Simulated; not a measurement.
# Dielectric response of AgBr (001) films, part 3 of 3

Wanted: ε of rocksalt AgBr (001) by finite fields on slabs, and the band edges against the vacuum where run.

Plane-wave DFT, PBE, built-in PAW (set soft_1); PAW set soft_1 (the session's first sound run).

So far. Step 26 (Response with the atoms relaxed, 16 atoms, units 8): The induced dipole is that of a conductor 22.72 Å thick. Step 29 (The bulk crystal): The gap is 0.68 eV.

### Step 30. Band edges against the vacuum, levels PBE

This step: plane-wave DFT, PBE, built-in PAW (set soft_1); band edges against the vacuum, bulk levels by PBE; PAW set soft_1.

System of this step: AgBr (001), 8 units. The cell holds 16 atoms: 8 Ag and 8 Br. Cell: a = 4.080 Å, b = 4.080 Å, c = 38.195 Å, α = 90.0°, β = 90.0°, γ = 90.0°. It derives from AgBr (rocksalt AgBr). Vacuum lies along c.

The averaged potential in the middle of the thickest slab ties the bulk's levels to the vacuum level.

Input file align.yaml:

```yaml
surface:
  bulk: { run: bulk.run }
  slab: { run: end8.run, axis: 3 }
  face: plus
  period: 2.885
```

Run with:

```sh
dft align-bands align.yaml -- --threads 4 --pin off
```

Run time: 0.05 s. Hardware: 4 threads of Arm Neoverse V2, shared host.

Numbers from this step:

```
ionisation energy : 5.133 eV
electron affinity : 4.458 eV
slab level shift  : -0.2547 eV
```

Check by hand: ionisation energy less affinity, 5.13 − (4.46) = 0.68 eV, is the bulk gap at this level.

The program warns that the averaged potential varies by 0.43 eV in the slab's middle, which these edges carry as an error.

### Step 31. The bulk with HSE06, k-mesh 6×6×6

This step: plane-wave DFT, HSE06, built-in PAW (set soft_1); PAW set soft_1.

System of this step: rocksalt AgBr. It takes space group Fm-3m (No. 225, cubic). The conventional cell has a = 5.770 Å, b = 5.770 Å, c = 5.770 Å, α = 90.00°, β = 90.00°, γ = 90.00°. Nearest to Ag lie 6 Br at 2.88 Å. Nearest to Br lie 6 Ag at 2.88 Å. Farther neighbours and most contacts between anions are not listed.

A hybrid functional removes part of the gap error, and is affordable in the small bulk cell.

Input file input.yaml:

```yaml
crystal:
  lattice:
    - [0.0, 2.885, 2.885]
    - [2.885, 0.0, 2.885]
    - [2.885, 2.885, 0.0]
  atoms:
    - { symbol: Ag, position: [0.0, 0.0, 0.0] }
    - { symbol: Br, position: [0.5, 0.5, 0.5] }
kpoints:
  mp_grid: { grid: [6, 6, 6] }
hamiltonian:
  xc: hse06
  pseudopotentials: { kind: paw, paw: { folder: soft_1 } }
scf:
  occupations: { method: fixed }
  convergence: { dr2_threshold: 1.0e-08 }
output:
  eigenvalues: true
checkpoint:
  write: bulk-hse.run
  compress: false
  write_wavefunctions: false
```

Run with:

```sh
dft run input.yaml --threads 4 --pin off --max-ram 8192MiB --backend cpu --events-out ev --progress --plain --runs-dir out
```

Wall time 5.6 s (4 threads); peak memory 1.4 GiB; 18 s of CPU time.

This step gave:

| Item | Value |
| --- | --- |
| gap on the k-mesh | 2.021 eV |

The gap is 2.02 eV.

### Step 32. Band edges against the vacuum, levels HSE06

This step: plane-wave DFT, PBE, built-in PAW (set soft_1); band edges against the vacuum, bulk levels by HSE06; PAW set soft_1.

System of this step: AgBr (001), 8 units. The cell holds 16 atoms: 8 Ag and 8 Br. Its edges and angles: a = 4.080 Å, b = 4.080 Å, c = 38.195 Å, α = 90.0°, β = 90.0°, γ = 90.0°. It derives from AgBr (rocksalt AgBr). Vacuum lies along c.

The same line-up with the hybrid's levels.

Input file align.yaml:

```yaml
surface:
  bulk: { run: bulk.run, levels_from: { run: bulk-hse.run } }
  slab: { run: end8.run, axis: 3 }
  face: plus
  period: 2.885
```

Run with:

```sh
dft align-bands align.yaml -- --threads 4 --pin off
```

Wall time 0.06 s (4 threads).

Numbers from this step:

* ionisation energy: 6.039 eV
* electron affinity: 4.018 eV

Check by hand: ionisation energy less affinity, 6.04 − (4.02) = 2.02 eV, is the bulk gap at this level.

The program warns that the averaged potential varies by 0.43 eV in the slab's middle, which these edges carry as an error.

### Step 33. A changed input

This step: plane-wave DFT, PBE, built-in PAW (set soft_1).

System of this step: AgBr (001), 3 units. The cell holds 6 atoms: 3 Ag and 3 Br. Its edges and angles: a = 4.080 Å, b = 4.080 Å, c = 23.770 Å, α = 90.0°, β = 90.0°, γ = 90.0°. It derives from AgBr (rocksalt AgBr). Vacuum lies along c.

A run with a changed input: it repeats the earlier run at 0.1 V/Å, 3 units with scf.occupations.method from fixed to tetrahedron_uncorrected, basis.xc_grid to 4 and crystal.symmetry to detect: false.

Input file input.yaml:

```yaml
crystal:
  lattice:
    - [4.08000613, 0.0, 0.0]
    - [0.0, 4.08000613, 0.0]
    - [0.0, 0.0, 23.77]
  atoms:
    - { symbol: Ag, position: [0.5, 0.5, 0.3792165028] }
    - { symbol: Br, position: [0.0, 0.0, 0.3724833308] }
    - { symbol: Ag, position: [0.0, 0.0, 0.499999999] }
    - { symbol: Br, position: [0.5, 0.5, 0.5000000009] }
    - { symbol: Ag, position: [0.5, 0.5, 0.6207834984] }
    - { symbol: Br, position: [0.0, 0.0, 0.6275166681] }
  symmetry: { detect: false }
kpoints:
  mp_grid: { grid: [6, 6, 1] }
hamiltonian:
  xc: pbe
  pseudopotentials: { kind: paw, paw: { folder: soft_1 } }
scf:
  occupations: { method: tetrahedron_uncorrected }
  convergence: { dr2_threshold: 1.0e-10 }
efield:
  axis: 3
  dipole_correction: true
  ramp_position: 0.9637
  ramp_width: 0.0727
  amplitude: 0.1
output:
  write_potential: true
  write_density: true
  volumetric_format: npy
basis:
  xc_grid: 4
```

Run with:

```sh
dft run input.yaml --threads 4 --pin off --max-ram 8192MiB --backend cpu --events-out ev --progress --plain --runs-dir out
```

It took 13 s on 4 threads; peak memory 1.1 GiB.

This step gave:

| Quantity | Value |
| --- | --- |
| gap on the k-mesh | 0.8051 eV |
| dipole along the normal | 0.06787 e·Å |

| quantity | this run | earlier run | difference |
| --- | --- | --- | --- |
| dipole along the normal (e·Å) | 0.06787 | 0.06787 | -1.7e-7 |
| gap on the k-mesh (eV) | 0.8051 | 0.8051 | -6.5e-6 |

Nothing in the table moves by 0.01 in its unit (for the dipole 0.5 % and 5e-5 e·Å). The run took 14 SCF cycles against 12.

### Step 34. The same run with other settings

Another changed input: it repeats the earlier run at 0.1 V/Å, 3 units with scf.occupations.method from fixed to methfessel_paxton and scf.occupations.width to 0.1.

input.yaml: that of step 33 with these lines changed.

```diff
@@ -12,3 +12,2 @@
     - { symbol: Br, position: [0.0, 0.0, 0.6275166681] }
-  symmetry: { detect: false }
 kpoints:
@@ -19,3 +18,3 @@
 scf:
-  occupations: { method: tetrahedron_uncorrected }
+  occupations: { method: methfessel_paxton, width: 0.1 }
   convergence: { dr2_threshold: 1.0e-10 }
@@ -31,3 +30 @@
   volumetric_format: npy
-basis:
-  xc_grid: 4
```

Run time: 5.1 s. Hardware: 4 threads; peak memory 0.73 GiB; 20 s of CPU time.

| quantity | this run | earlier run | difference |
| --- | --- | --- | --- |
| dipole along the normal (e·Å) | 0.06787 | 0.06787 | 3.9e-7 |

The dipole moves by under 0.5 % or 5e-5 e·Å.

### Step 35. Results

- electronic ε from the thickness series: 5.69
- static ε from the thickness series: 19.2
- local electronic ε, middle of 8 units: 5.76
- ionisation energy, levels by PBE: 5.13 eV
- electron affinity, levels by PBE: 4.46 eV
- ionisation energy, levels by HSE06: 6.04 eV
- electron affinity, levels by HSE06: 4.02 eV

In words: The films give an electronic ε of 5.69 and a static ε of 19.2. The slope of the series and the field inside the thickest film give 5.69 and 5.76, in agreement. Ions raise ε from 5.69 to 19.2. HSE06 levels deepen the valence edge by 0.91 eV on the same PBE surface dipole. The alignment warns that the averaged potential still varies by 0.43 eV in the slab's middle, which the band edges carry as an error. The in-plane lattice constants are held at typed bulk values. Semilocal functionals tend to overestimate the electronic ε a little.

[Logs are printed without paths, hosts, clocks, repeated set-up lines and the standing remarks that a program may print on its own settings, such as how far it seeks lower states.]

[Hosts, paths, dates, database ids (printed as entryN), source tags and the programs' standing remarks are cut or masked in the printed files.]

[Maps of the electrostatic potential energy from the program leave out the sawtooth potential of an applied field or a dipole correction, so their vacuum need not be flat; planar profiles and work functions include it.]
